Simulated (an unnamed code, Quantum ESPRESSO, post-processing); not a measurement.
# Thickness dependence of honeycomb AlAs, part 3 of 8

What does each added layer of honeycomb AlAs bring in screening, and what does it do to the gap?

Quantum ESPRESSO 7.5; plane-wave DFT, PBE, GBRV ultrasoft pseudopotentials; geometry by the unnamed code with PAW datasets.

So far. Step 3 (Self-consistent run, 1 layer: no field): The run needed 10 iterations to bring the estimated error under 1e-09 Ry; the largest force on any atom, held or free, is 0.01 eV/Å. Step 6 (Electrostatic potential, 1 layer): The slope in the vacuum is 0.100 eV/Å for an applied 0.10 V/Å, as it should be.

### 7. Band structure, 1 layer: no field

A bands run reads the converged density and follows the path given under K_POINTS.

The input, n1.f0.bands.in:

```
&control
  prefix = 'n1.f0.bands'
  outdir = './out'
  pseudo_dir = './pseudo'
  calculation = 'bands'
  tefield = .true.
  dipfield = .true.
/
&system
  ibrav = 0
  nat = 2
  ntyp = 2
  ecutwfc = 40
  ecutrho = 200
  occupations = 'smearing'
  smearing = 'fd'
  degauss = 0.004
  edir = 3
  emaxpos = 0.97
  eopreg = 0.04
  eamp = 0.0
  nbnd = 8
/
&electrons
  conv_thr = 1e-07
  mixing_beta = 0.4
  electron_maxstep = 120
  mixing_mode = 'local-TF'
/
ATOMIC_SPECIES
  As  74.9216  as_pbe_v1.uspp.F.UPF
  Al  26.9815  al_pbe_v1.uspp.F.UPF
CELL_PARAMETERS angstrom
  4.05684504880477 0.00000000000000 0.00000000000000
  -2.02842252440239 3.51333087148205 -0.00000000000000
  0.00000000000000 -0.00000000000000 17.50000000000000
ATOMIC_POSITIONS crystal
  As  0.666666666667 0.333333333333 0.487287547761
  Al  0.333333333333 0.666666666667 0.512712452239
K_POINTS crystal_b
4
  0.0000000000 0.0000000000 0.0000000000 12
  0.5000000000 0.0000000000 0.0000000000 12
  0.3333333333 0.3333333333 0.0000000000 12
  0.0000000000 0.0000000000 0.0000000000 1
```

Started as:

```
$ cp -r out/n1.f0.save out/n1.f0.bands.save
$ cp out/n1.f0.xml out/n1.f0.bands.xml
$ OMP_NUM_THREADS=1 mpirun -n 2 pw.x -nk 2 -in n1.f0.bands.in > n1.f0.bands.out
```

The log of the run:

```text
[banner, memory and clock lines left out]
Program PWSCF v.7.5 starts

          URL

     Presently no symmetry can be used with electric field

     Atomic positions and unit cell read from directory:
     ./out/n1.f0.bands.save/

     G-vector sticks info

     bravais-lattice index     =            0
     lattice parameter (alat)  =       7.6663  a.u.
     unit-cell volume          =    1683.2248 (a.u.)^3
     number of atoms/cell      =            2
     number of atomic types    =            2
     number of electrons       =         8.00
     number of Kohn-Sham states=            8
     kinetic-energy cutoff     =      40.0000  Ry
     charge density cutoff     =     200.0000  Ry
     Exchange-correlation= SLA  PW   PBE  PBE
                           (   1   4   3   4   0   0   0)

     celldm(1)=   7.666326  celldm(2)=   0.000000  celldm(3)=   0.000000
     celldm(4)=   0.000000  celldm(5)=   0.000000  celldm(6)=   0.000000

     crystal axes: (cart. coord. in units of alat)
               a(1) = (   1.000000   0.000000   0.000000 )
               a(2) = (  -0.500000   0.866025  -0.000000 )
               a(3) = (   0.000000  -0.000000   4.313697 )

     reciprocal axes: (cart. coord. in units 2 pi/alat)
               b(1) = (  1.000000  0.577350  0.000000 )
               b(2) = ( -0.000000  1.154701  0.000000 )
               b(3) = ( -0.000000  0.000000  0.231820 )

     PseudoPot. # 1 for As read from file:
     ./pseudo/as_pbe_v1.uspp.F.UPF
     Pseudo is Ultrasoft + core correction, Zval =  5.0
     Generated by new atomic code, or converted to UPF format
     Using radial grid of  875 points,  6 beta functions with:
                l(1) =   0
                l(2) =   0
                l(3) =   1
                l(4) =   1
                l(5) =   2
                l(6) =   2
     Q(r) pseudized with  8 coefficients,  rinner =    1.300   1.300   1.300
                                                       1.300   1.300

     PseudoPot. # 2 for Al read from file:
     ./pseudo/al_pbe_v1.uspp.F.UPF
     Pseudo is Ultrasoft + core correction, Zval =  3.0
     Generated by new atomic code, or converted to UPF format
     Using radial grid of  893 points,  3 beta functions with:
                l(1) =   0
                l(2) =   1
                l(3) =   2
     Q(r) pseudized with  8 coefficients,  rinner =    0.900   0.900   0.900
                                                       0.900   0.900

     atomic species   valence    mass     pseudopotential
     As                5.00    74.92160     As( 1.00)
     Al                3.00    26.98150     Al( 1.00)

     No symmetry found

   Cartesian axes

     site n.     atom                  positions (alat units)
         1        As     tau(   1) = (   0.5000000   0.2886751   2.1020108  )
         2        Al     tau(   2) = (  -0.0000000   0.5773503   2.2116861  )

     number of k points=    37  Fermi-Dirac smearing, width (Ry)=  0.0040
                       cart. coord. in units 2pi/alat
        k(    1) = (   0.0000000   0.0000000   0.0000000), wk =   0.0540541
        k(    2) = (   0.0416667   0.0240563   0.0000000), wk =   0.0540541
        k(    3) = (   0.0833333   0.0481125   0.0000000), wk =   0.0540541
        k(    4) = (   0.1250000   0.0721688   0.0000000), wk =   0.0540541
        k(    5) = (   0.1666667   0.0962250   0.0000000), wk =   0.0540541
        k(    6) = (   0.2083333   0.1202813   0.0000000), wk =   0.0540541
        k(    7) = (   0.2500000   0.1443376   0.0000000), wk =   0.0540541
        k(    8) = (   0.2916667   0.1683938   0.0000000), wk =   0.0540541
        k(    9) = (   0.3333333   0.1924501   0.0000000), wk =   0.0540541
        k(   10) = (   0.3750000   0.2165064   0.0000000), wk =   0.0540541
        k(   11) = (   0.4166667   0.2405626   0.0000000), wk =   0.0540541
        k(   12) = (   0.4583333   0.2646189   0.0000000), wk =   0.0540541
        k(   13) = (   0.5000000   0.2886751   0.0000000), wk =   0.0540541
        k(   14) = (   0.4861111   0.3127314   0.0000000), wk =   0.0540541
        k(   15) = (   0.4722222   0.3367877   0.0000000), wk =   0.0540541
        k(   16) = (   0.4583333   0.3608439   0.0000000), wk =   0.0540541
        k(   17) = (   0.4444444   0.3849002   0.0000000), wk =   0.0540541
        k(   18) = (   0.4305556   0.4089564   0.0000000), wk =   0.0540541
        k(   19) = (   0.4166667   0.4330127   0.0000000), wk =   0.0540541
        k(   20) = (   0.4027778   0.4570690   0.0000000), wk =   0.0540541
        k(   21) = (   0.3888889   0.4811252   0.0000000), wk =   0.0540541
        k(   22) = (   0.3750000   0.5051815   0.0000000), wk =   0.0540541
        k(   23) = (   0.3611111   0.5292377   0.0000000), wk =   0.0540541
        k(   24) = (   0.3472222   0.5532940   0.0000000), wk =   0.0540541
        k(   25) = (   0.3333333   0.5773503   0.0000000), wk =   0.0540541
        k(   26) = (   0.3055556   0.5292377   0.0000000), wk =   0.0540541
        k(   27) = (   0.2777778   0.4811252   0.0000000), wk =   0.0540541
        k(   28) = (   0.2500000   0.4330127   0.0000000), wk =   0.0540541
        k(   29) = (   0.2222222   0.3849002   0.0000000), wk =   0.0540541
        k(   30) = (   0.1944444   0.3367877   0.0000000), wk =   0.0540541
        k(   31) = (   0.1666667   0.2886751   0.0000000), wk =   0.0540541
        k(   32) = (   0.1388889   0.2405626   0.0000000), wk =   0.0540541
        k(   33) = (   0.1111111   0.1924501   0.0000000), wk =   0.0540541
        k(   34) = (   0.0833333   0.1443376   0.0000000), wk =   0.0540541
        k(   35) = (   0.0555556   0.0962250   0.0000000), wk =   0.0540541
        k(   36) = (   0.0277778   0.0481125   0.0000000), wk =   0.0540541
        k(   37) = (   0.0000000   0.0000000   0.0000000), wk =   0.0540541

     Dense  grid:    80393 G-vectors     FFT dimensions: (  36,  36, 150)

     Smooth grid:    57649 G-vectors     FFT dimensions: (  32,  32, 135)

     The potential is recalculated from file :
     ./out/n1.f0.bands.save/charge-density

     negative rho (up, down):  2.689E-04 0.000E+00

     Adding external electric field

     Computed dipole along edir(3) :
        Dipole                0.1166 Ry au,          0.2963 Debye
        Dipole field          0.0009 Ry au,

        Potential amp.       -0.0553 Ry
        Total length         31.7474 bohr

     Starting wfcs are    8 randomized atomic wfcs

     Band Structure Calculation
     Davidson diagonalization with overlap

     ethr =  1.25E-09,  avg # of iterations = 54.0

     End of band structure calculation

          k = 0.0000 0.0000 0.0000 (  7237 PWs)   bands (ev):

   -14.2479  -5.4206  -3.9500  -3.9500  -1.6837   0.3340   1.3347   1.3347

          k = 0.0417 0.0241 0.0000 (  7241 PWs)   bands (ev):

   -14.2340  -5.4125  -4.1120  -3.9762  -1.5389   0.3636   1.3018   1.3971

          k = 0.0833 0.0481 0.0000 (  7207 PWs)   bands (ev):

   -14.1927  -5.4007  -4.4846  -4.0505  -1.2204   0.4414   1.2430   1.5798

          k = 0.1250 0.0722 0.0000 (  7197 PWs)   bands (ev):

   -14.1249  -5.4664  -4.8488  -4.1616  -0.9050   0.5051   1.2841   1.8701

          k = 0.1667 0.0962 0.0000 (  7189 PWs)   bands (ev):

   -14.0326  -5.7944  -4.9493  -4.2956  -0.6997   0.4777   1.5344   1.9704

          k = 0.2083 0.1203 0.0000 (  7173 PWs)   bands (ev):

   -13.9188  -6.2742  -4.8640  -4.4388  -0.6357   0.4001   1.8064   2.0506

          k = 0.2500 0.1443 0.0000 (  7187 PWs)   bands (ev):

   -13.7876  -6.7679  -4.7141  -4.5802  -0.6865   0.2870   1.7861   2.3083

          k = 0.2917 0.1684 0.0000 (  7189 PWs)   bands (ev):

   -13.6453  -7.2342  -4.7111  -4.5306  -0.8001   0.0953   1.7867   2.6039

          k = 0.3333 0.1925 0.0000 (  7170 PWs)   bands (ev):

   -13.5003  -7.6524  -4.8251  -4.3281  -0.9358  -0.1705   1.9126   2.9229

          k = 0.3750 0.2165 0.0000 (  7186 PWs)   bands (ev):

   -13.3639  -8.0055  -4.9177  -4.1215  -1.0740  -0.4515   2.1396   3.2684

          k = 0.4167 0.2406 0.0000 (  7216 PWs)   bands (ev):

   -13.2499  -8.2761  -4.9859  -3.9328  -1.2077  -0.6837   2.4306   3.6126

          k = 0.4583 0.2646 0.0000 (  7192 PWs)   bands (ev):

   -13.1732  -8.4475  -5.0275  -3.7941  -1.3192  -0.8258   2.7429   3.6577

          k = 0.5000 0.2887 0.0000 (  7194 PWs)   bands (ev):

   -13.1461  -8.5063  -5.0415  -3.7419  -1.3652  -0.8715   2.9318   3.5039

          k = 0.4861 0.3127 0.0000 (  7190 PWs)   bands (ev):

   -13.1436  -8.5031  -5.0791  -3.7355  -1.3461  -0.8363   2.9294   3.5052

          k = 0.4722 0.3368 0.0000 (  7202 PWs)   bands (ev):

   -13.1364  -8.4938  -5.1846  -3.7176  -1.3034  -0.7225   2.9174   3.5057

          k = 0.4583 0.3608 0.0000 (  7194 PWs)   bands (ev):

   -13.1246  -8.4786  -5.3407  -3.6908  -1.2617  -0.5205   2.8800   3.4916

          k = 0.4444 0.3849 0.0000 (  7194 PWs)   bands (ev):

   -13.1089  -8.4586  -5.5277  -3.6574  -1.2316  -0.2387   2.7906   3.4492

          k = 0.4306 0.4090 0.0000 (  7168 PWs)   bands (ev):

   -13.0898  -8.4350  -5.7282  -3.6188  -1.2119   0.1040   2.6413   3.4242

          k = 0.4167 0.4330 0.0000 (  7180 PWs)   bands (ev):

   -13.0684  -8.4093  -5.9280  -3.5764  -1.2004   0.4890   2.4624   3.4436

          k = 0.4028 0.4571 0.0000 (  7188 PWs)   bands (ev):

   -13.0457  -8.3839  -6.1154  -3.5316  -1.1963   0.8977   2.2919   3.4940

          k = 0.3889 0.4811 0.0000 (  7188 PWs)   bands (ev):

   -13.0233  -8.3610  -6.2810  -3.4866  -1.1989   1.3005   2.1682   3.5550

          k = 0.3750 0.5052 0.0000 (  7194 PWs)   bands (ev):

   -13.0026  -8.3433  -6.4166  -3.4442  -1.2077   1.6041   2.1823   3.5865

          k = 0.3611 0.5292 0.0000 (  7178 PWs)   bands (ev):

   -12.9855  -8.3323  -6.5161  -3.4081  -1.2201   1.6818   2.4445   3.5543

          k = 0.3472 0.5533 0.0000 (  7192 PWs)   bands (ev):

   -12.9739  -8.3279  -6.5759  -3.3829  -1.2322   1.6671   2.7634   3.5205

          k = 0.3333 0.5774 0.0000 (  7200 PWs)   bands (ev):

   -12.9696  -8.3274  -6.5954  -3.3734  -1.2377   1.6566   2.8963   3.5827

          k = 0.3056 0.5292 0.0000 (  7180 PWs)   bands (ev):

   -12.9897  -8.3170  -6.5256  -3.4185  -1.2025   1.7016   2.6538   3.1734

          k = 0.2778 0.4811 0.0000 (  7196 PWs)   bands (ev):

   -13.0552  -8.2532  -6.3435  -3.5580  -1.0764   1.7816   2.2980   2.7616

          k = 0.2500 0.4330 0.0000 (  7194 PWs)   bands (ev):

   -13.1658  -8.1013  -6.0862  -3.7718  -0.8621   1.6957   1.9771   2.6137

          k = 0.2222 0.3849 0.0000 (  7190 PWs)   bands (ev):

   -13.3122  -7.8494  -5.7817  -4.0240  -0.5956   1.4326   1.6587   2.5554

          k = 0.1944 0.3368 0.0000 (  7172 PWs)   bands (ev):

   -13.4796  -7.5017  -5.4519  -4.2834  -0.3391   1.1791   1.3744   2.2502

          k = 0.1667 0.2887 0.0000 (  7188 PWs)   bands (ev):

   -13.6526  -7.0708  -5.1162  -4.5276  -0.1903   1.0108   1.1626   2.0315

          k = 0.1389 0.2406 0.0000 (  7193 PWs)   bands (ev):

   -13.8176  -6.5746  -4.7943  -4.7396  -0.2304   0.9083   1.0471   1.9598

          k = 0.1111 0.1925 0.0000 (  7197 PWs)   bands (ev):

   -13.9642  -6.0433  -4.8970  -4.5055  -0.4273   0.7811   1.0295   1.9634

          k = 0.0833 0.1443 0.0000 (  7195 PWs)   bands (ev):

   -14.0849  -5.5726  -4.9209  -4.2672  -0.7268   0.6289   1.0830   1.8661

          k = 0.0556 0.0962 0.0000 (  7211 PWs)   bands (ev):

   -14.1745  -5.4041  -4.6046  -4.0918  -1.1070   0.4813   1.1856   1.6744

          k = 0.0278 0.0481 0.0000 (  7255 PWs)   bands (ev):

   -14.2294  -5.4102  -4.1602  -3.9855  -1.4958   0.3734   1.2898   1.4199

          k = 0.0000 0.0000 0.0000 (  7237 PWs)   bands (ev):

   -14.2479  -5.4206  -3.9500  -3.9500  -1.6837   0.3340   1.3347   1.3347

     XML data file, pseudopotentials, collected wavefunctions

```

Numbers from this step:

```
dipole along the normal              : 0.06169 e·Å
valence top, on the run's zero       : -3.373 eV
conduction bottom, on the run's zero : -1.684 eV
gap by band count                    : 1.690 eV
```

Band numbers count within the set of bands kept for display. Electronic bands along the path, in eV, zero at the highest filled level of the SCF mesh; v1 is the highest filled band, c1 the lowest empty one:

```tsv
point	v3	v2	v1	c1	c2	c3	c4
Γ	-2.05	-0.58	-0.58	1.69	3.71	4.71	4.71
halfway	-3.39	-1.34	-1.21	2.69	3.66	5.16	5.68
M	-5.13	-1.67	-0.37	2.01	2.50	6.31	6.88
halfway	-5.04	-2.55	-0.20	2.17	3.86	5.84	6.82
K	-4.95	-3.22	0.00	2.14	5.03	6.27	6.96
halfway	-3.70	-1.74	-1.15	3.18	4.38	4.54	5.40
Γ	-2.05	-0.58	-0.58	1.69	3.71	4.71	4.71
```

The electronic bands as a text plot (rows in eV, shown from -5.1 to 4.7 only):

```
    4.5 |++++++                      +            +++++++++++++++
    4.1 |                           +                 ++++++
    3.7 |+++++++++++               +                        +++++
    3.3 |           ++++         ++                 ++++
    2.9 |      +++++    +++     +               ++++    ++
    2.5 |    ++     +++++  +++++            ++++          ++++
    2.0 |   +            +++++++++++++++++++                  ++
    1.6 |+++                                                    +
    1.2 |
    0.8 |
    0.4 |
    0.0 |                          ***********
   -0.4 |***             **********           **              ***
   -0.8 | *******     ***                       ****      ******
   -1.2 |   *    *****                              ******  **
   -1.6 |    *****    **********                    **  ****
   -2.1 |******                 **                **      *******
   -2.5 |      **                 **            **      **
   -2.9 |        *                  ***     ****
   -3.3 |         **                   *****          **
   -3.7 |           **                              **
   -4.1 |             **                          **
   -4.5 |               *                       **
   -4.9 |                ***********************
         Γ                   M           K                      Γ
```

Along this path the valence top lies at K and the conduction bottom at Γ.

### 8. Polarisability from the dipole between 0 and 0.1 V/A, 1 layer

This step gave:

```
change of slope in the vacuum : 0.09999 eV/Å
polarisability a cell         : 3.721 Å³
sheet polarisability 4πα/A    : 3.281 Å
```

The change of the potential energy, second field less first by z:

z (Å), change of the potential energy, second field less first (eV) and a bar from the least value:
```
      0.0     -0.361 #######
      0.5     -0.666 
      1.0     -0.616 #
      1.5     -0.566 ##
      2.0     -0.516 ####
      2.5     -0.466 #####
      3.0     -0.416 ######
      3.5     -0.366 #######
      4.0     -0.316 ########
      4.5     -0.266 #########
      5.0     -0.216 ###########
      5.5     -0.167 ############
      6.0     -0.119 #############
      6.5     -0.074 ##############
      7.0     -0.036 ###############
      7.5     -0.012 ###############
      8.0     -0.004 ################
      8.5     -0.001 ################
      9.0      0.001 ################
      9.5      0.001 ################
     10.0      0.008 ################
     10.5      0.030 ################
     11.0      0.066 #################
     11.5      0.110 ##################
     12.0      0.157 ###################
     12.5      0.206 #####################
     13.0      0.256 ######################
     13.5      0.306 #######################
     14.0      0.356 ########################
     14.5      0.406 #########################
     15.0      0.456 ##########################
     15.5      0.506 ############################
     16.0      0.556 #############################
     16.5      0.606 ##############################
     17.0      0.571 #############################
```

[end of part 3 of 8]

[Logs are printed without paths, hosts, clocks, repeated set-up lines and the standing remarks that a program may print on its own settings, such as how far it seeks lower states.]

[Hosts, paths, dates, database ids (printed as entryN), source tags and the programs' standing remarks are cut or masked in the printed files.]

[Maps of the electrostatic potential energy from the unnamed code leave out the sawtooth potential of an applied field or a dipole correction, so their vacuum need not be flat; planar profiles and work functions include it.]
